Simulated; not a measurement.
# Band gap of GeSe (puckered) from density functionals to GW

What gap does each level of theory give for GeSe (puckered), and in what time?

Program: an electronic-structure code. Level of theory: density functionals, hybrids and G0W0, plane waves, PAW. Results are calculated unless marked as measured.

Report form: the programs' logs are mostly left out.

## Step 1: The starting structure

The cell holds 4 atoms: 2 Ge and 2 Se. Its edges and angles: a = 4.248 Å, b = 3.954 Å, c = 28.400 Å, α = 90.0°, β = 90.0°, γ = 90.0°. Vacuum lies along c.

The structure was relaxed with PBE-D3(BJ). The runs that relaxed it are not among those shown. The default PAW set here is soft_2. Its files were made with PBE. The Coulomb interaction is cut off across the vacuum.

## Step 2: PBE on the 4×6×1 mesh

Levels along a band path and on the mesh show where this functional puts the band edges.

This step: DFT, PBE, plane waves, PAW.

File input.yaml:

```yaml
crystal:
  lattice:
    - [4.2484537565, 0.0, 0.0]
    - [0.0, 3.9543661271, 0.0]
    - [0.0, 0.0, 28.4]
  atoms:
    - { symbol: Ge, position: [0.0958981502, 0.25, 0.4573275073] }
    - { symbol: Ge, position: [0.5958981502, 0.75, 0.5426724927] }
    - { symbol: Se, position: [0.5121018498, 0.75, 0.4542737325] }
    - { symbol: Se, position: [1.0121018498, 0.25, 0.5457262675] }
  periodic: [true, true, false]
kpoints:
  mp_grid: { grid: [4, 6, 1] }
  band_path:
    path: [[0, 0, 0], [0.5, 0, 0], [0.5, 0.5, 0], [0, 0.5, 0], [0, 0, 0]]
    npoints: 10
hamiltonian:
  xc: pbe
scf:
  occupations: { method: fermi_dirac, width: 0.02 }
  n_extra_bands: 5
output:
  eigenvalues: true
  forces: true
  stress: true
  write_density: true
  write_potential: true
  elf: true
  volumetric_format: npy
```

Launch:

```bash
$ dft run input.yaml --threads 3 --pin off --max-ram 92160MiB --backend cuda --events-out ev --progress --plain --runs-dir out --devices 1 --max-vram 13GiB
```

It took 8.7 s on 1 × NVIDIA H100 80GB HBM3 (shared by 6 runs) with 3 threads of AMD EPYC 7R13 (Zen 3), shared host; peak memory 1.1 GiB; 15 s of CPU time.

This step gave:

| Quantity | Value |
| --- | --- |
| filled bands | 30 |
| gap | 1.113 eV |
| valence top at | k = (0.400, 0.000, 0.000) |
| conduction bottom at | k = (0.000, 0.400, 0.000) |
| least direct gap | 1.129 eV |
| cell height | 28.4 Å |
| thickness between outer atoms | 2.597 Å |
| ionisation potential (top face) | 4.474 eV |
| electron affinity (top face) | 3.361 eV |

Over mesh and path the gap is 1.113 eV, from k = (0.400, 0.000, 0.000) to k = (0.000, 0.400, 0.000). The least direct gap found is 1.129 eV, at k = (0.400, 0.000, 0.000). On the 4×6×1 mesh alone the same run gives 1.831 eV, so that mesh misses an edge of PBE: 1.831 − 1.113 = +0.718 eV. The program's warnings for this run: xc potential rough in thin density.

## Step 3: PBE+SOC on the 4×6×1 mesh

This run has two-component orbitals with spin-orbit coupling.

This step: DFT, PBE with spin-orbit coupling, plane waves, PAW.

input.yaml, the sections that differ from step 2:

```yaml
kpoints:
  mp_grid: { grid: [4, 6, 1] }
  band_path:
    path:
      - [0.0, 0.0, 0.0]
      - [0.5, 0.0, 0.0]
      - [0.5, 0.5, 0.0]
      - [0.0, 0.5, 0.0]
      - [0.4, 0.0, 0.0]
      - [0.0, 0.4, 0.0]
    npoints: 1
scf:
  occupations: { method: fermi_dirac, width: 0.02 }
  n_extra_bands: 10
magnetization:
  noncollinear: true
  spin_orbit: true
output:
  eigenvalues: true
  forces: true
  stress: true
# crystal, hamiltonian: as in step 2
```

Run time: 9.6 s. Hardware: 1 × NVIDIA H100 80GB HBM3 (shared by 6 runs) with 3 threads; peak memory 1.2 GiB; 17 s of CPU time.

Numbers from this step:

- gap: 1.085 eV
- valence top at: k = (0.400, 0.000, 0.000)
- conduction bottom at: k = (0.000, 0.400, 0.000)
- least direct gap: 1.118 eV
- cell height: 28.4 Å
- thickness between outer atoms: 2.597 Å
- ionisation potential (top face): 4.468 eV
- electron affinity (top face): 3.383 eV

Over mesh and listed points the gap is 1.085 eV, from k = (0.400, 0.000, 0.000) to k = (0.000, 0.400, 0.000). The least direct gap found is 1.118 eV, at k = (0.400, 0.000, 0.000). On the 4×6×1 mesh alone the same run gives 1.813 eV, so that mesh misses an edge of PBE+SOC: 1.813 − 1.085 = +0.728 eV. PBE+SOC against PBE: 1.085 − 1.113 = −0.028 eV, with the same mesh, set of files (read in its fully relativistic form for the spin-orbit run) and cutoff, and both edges at the same k points. The spin-orbit run sees mesh and listed points alone, so its gap is an upper bound: the coupling can move an edge off these points, the more so as this crystal has no centre of inversion, and the change over the zone, its sign included where it is small, is not known.

## Step 4: HSE06 on the 4×6×1 mesh

HSE06 mixes in a quarter of exact exchange at short range.

This step: DFT, HSE06, plane waves, PAW.

input.yaml: that of step 3 with these lines changed.

```diff
@@ -23,12 +23,7 @@
 hamiltonian:
-  xc: pbe
+  xc: hse06
 scf:
-  occupations: { method: fermi_dirac, width: 0.02 }
-  n_extra_bands: 10
-magnetization:
-  noncollinear: true
-  spin_orbit: true
+  occupations: { method: fixed }
+  n_extra_bands: 5
 output:
   eigenvalues: true
-  forces: true
-  stress: true
```

The job ended after 47 s (1 × NVIDIA H100 80GB HBM3 (shared by 6 runs) with 3 threads; peak memory 1.7 GiB; 65 s of CPU time).

This step gave:

| Quantity | Value |
| --- | --- |
| gap | 1.530 eV |
| valence top at | k = (0.400, 0.000, 0.000) |
| conduction bottom at | k = (0.400, 0.000, 0.000) |
| least direct gap | 1.530 eV |
| ionisation potential (top face) | 4.724 eV |
| electron affinity (top face) | 3.194 eV |
| exact-exchange fraction | 0.25 |

Over mesh and listed points the gap is 1.530 eV, direct, at k = (0.400, 0.000, 0.000). On the 4×6×1 mesh alone the same run gives 2.286 eV, so that mesh misses an edge of HSE06: 2.286 − 1.530 = +0.756 eV. HSE06 against PBE: 1.530 − 1.113 = +0.417 eV. Mesh, set of files and cutoff are the same, but the conduction bottom lies at another k point, so this need not be the shift of one pair of states.

## Step 5: G0W0@PBE, 6×6×1 mesh, 925 empty bands, screening to 90 eV

G0W0 replaces the xc potential by a self-energy built once from the orbitals of the start. Levels are corrected in the window of bands that the input names, at points of the mesh.

This step: G0W0 on PBE, plane waves, PAW.

File input.yaml:

```yaml
crystal:
  lattice:
    - [4.2484537565, 0.0, 0.0]
    - [0.0, 3.9543661271, 0.0]
    - [0.0, 0.0, 28.4]
  atoms:
    - { symbol: Ge, position: [0.0958981502, 0.25, 0.4573275073] }
    - { symbol: Ge, position: [0.5958981502, 0.75, 0.5426724927] }
    - { symbol: Se, position: [0.5121018498, 0.75, 0.4542737325] }
    - { symbol: Se, position: [1.0121018498, 0.25, 0.5457262675] }
  periodic: [true, true, false]
kpoints:
  mp_grid: { grid: [6, 6, 1] }
hamiltonian:
  xc: pbe
scf:
  occupations: { method: fixed }
  convergence: { dr2_threshold: 1.0e-10 }
gw:
  n_empty_bands: 925
  ecut_chi: 90.0
  qp_bands: [v2, c2]
  qp_kpoints: band_edges
  screening: { model: contour_deformation }
```

Wall time 3.2 min (1 × NVIDIA H100 80GB HBM3 (shared by 6 runs) with 3 threads); peak memory 5.7 GiB; 5.3 min of CPU time.

This step gave:

```
bands summed                                    : 955
plane waves in the screening matrix             : 919
G0W0 gap over the corrected points              : 2.197 eV
k of the valence top                            : 0.3333, 0, 0
k of the conduction bottom                      : 0, 0.3333, 0
starting gap on the mesh                        : 1.552 eV
Z at the valence top                            : 0.7222
Z at the conduction bottom                      : 0.7335
least direct G0W0 gap over the corrected points : 2.203 eV
```

Over 10 of 16 irreducible mesh points the G0W0 gap is 2.197 eV, from k = (0.333, 0.000, 0.000) to k = (0.000, 0.333, 0.000). The PBE gap of this run on the mesh is 1.552 eV. The two states that bound the G0W0 gap lie that far apart at the start, so the correction of the gap is 2.197 − 1.552 = +0.645 eV.

## Step 6: Gap and time by level

Each gap is the least one over the points named; times are wall times on shared hosts, not benchmarks. A G0W0 time includes the run's own self-consistent start. Runs with listed points see these and the mesh alone, so an edge that moves elsewhere is missed. Rows marked * are further runs, not shown as steps, whose inputs differ from the G0W0 step on the same start in the columns given; solver thresholds can differ too.

```tsv
level	mesh	files, cutoff	bands summed, screening	points	gap (eV)	valence top	conduction bottom	least direct gap (eV)	time
PBE	4×6×1	soft_2 PAW, 420 eV	-	mesh and path	1.113	(0.400, 0.000, 0.000)	(0.000, 0.400, 0.000)	1.129	8.7 s
PBE+SOC	4×6×1	soft_2 PAW, 420 eV	-	mesh and listed points	1.085	(0.400, 0.000, 0.000)	(0.000, 0.400, 0.000)	1.118	9.6 s
HSE06	4×6×1	soft_2 PAW, 420 eV	-	mesh and listed points	1.530	(0.400, 0.000, 0.000)	(0.400, 0.000, 0.000)	1.530	47 s
G0W0@PBE*	6×6×1	soft_2 PAW, 420 eV	413, 50 eV	10 of 16 irreducible mesh points	2.085	(0.333, 0.000, 0.000)	(0.000, 0.333, 0.000)	2.116	56 s
G0W0@PBE	6×6×1	soft_2 PAW, 420 eV	955, 90 eV	10 of 16 irreducible mesh points	2.197	(0.333, 0.000, 0.000)	(0.000, 0.333, 0.000)	2.203	3.2 min
```

## Step 7: Outcome

```json
{
 "PBE, over mesh and path": "1.113 eV",
 "PBE+SOC, over mesh and listed points": "1.085 eV",
 "HSE06, over mesh and listed points": "1.530 eV",
 "G0W0@PBE (955 bands, 6×6×1), over 10 of 16 irreducible mesh points": "2.197 eV",
 "known limits": "finite bands, screening cutoff and k mesh; no spin-orbit coupling in G0W0"
}
```

In words: The rows run from 1.085 eV (PBE+SOC) to 2.197 eV (G0W0@PBE (955 bands, 6×6×1)). They differ in mesh, bands and screening cutoff of G0W0 and the points over which the gap was sought as well as in level, so only pairs that share these are like for like. PBE+SOC against PBE: 1.085 − 1.113 = −0.028 eV, with the same mesh, set of files (read in its fully relativistic form for the spin-orbit run) and cutoff, and both edges at the same k points. The spin-orbit run sees mesh and listed points alone, so its gap is an upper bound: the coupling can move an edge off these points, the more so as this crystal has no centre of inversion, and the change over the zone, its sign included where it is small, is not known. G0W0@PBE (955 bands, 6×6×1) moves the gap of its own start on the mesh by 2.197 − 1.552 = +0.645 eV, between the same two levels. Over mesh and path, PBE puts the valence top at k = (0.400, 0.000, 0.000) and conduction bottom at k = (0.000, 0.400, 0.000), where no G0W0 correction was computed. The G0W0 gap over the whole zone is therefore not known from this run; at its settings it can only be equal to or under the 2.197 eV found, and no correction is carried over from another point. For the start itself the gap is 1.113 eV over mesh and path and 1.552 eV on the mesh of the G0W0 run, in runs that differ in mesh (4×6×1 and 6×6×1). What spin-orbit coupling does to the G0W0 levels was not computed, so no sum with the G0W0 gap is formed. For G0W0@PBE: from 413 bands and 50 eV to 955 bands and 90 eV the gap moves by 2.197 − 2.085 = +0.112 eV; bands and screening cutoff rise together, so their parts are not told apart. Two runs can't test a law of convergence, so the limit is not known. The G0W0 runs are scalar-relativistic. No pair of G0W0 runs that differ in the mesh alone is shown (6×6×1 is a supercell whose nearest images lie 24 Å apart), so the error from the mesh is not known here. G0W0 is shown with one set of atomic data (soft_2 PAW), so the error from the files is not known here.

[Paths, hosts, dates, memory and timing lines, banners, echoed tables and standing remarks are left out of the program output.]

[Logs are printed without paths, hosts, clocks, repeated set-up lines and the standing remarks that a program may print on its own settings, such as how far it seeks lower states.]

[Runs of the session that timed out or met a known fault of the program may be left out.]

[Cells called generated may have been cut or substituted from an entry of the Crystallography Open Database or the Materials Project.]

[Hosts, paths, dates, database ids (printed as entryN), source tags and the programs' standing remarks are cut or masked in the printed files.]
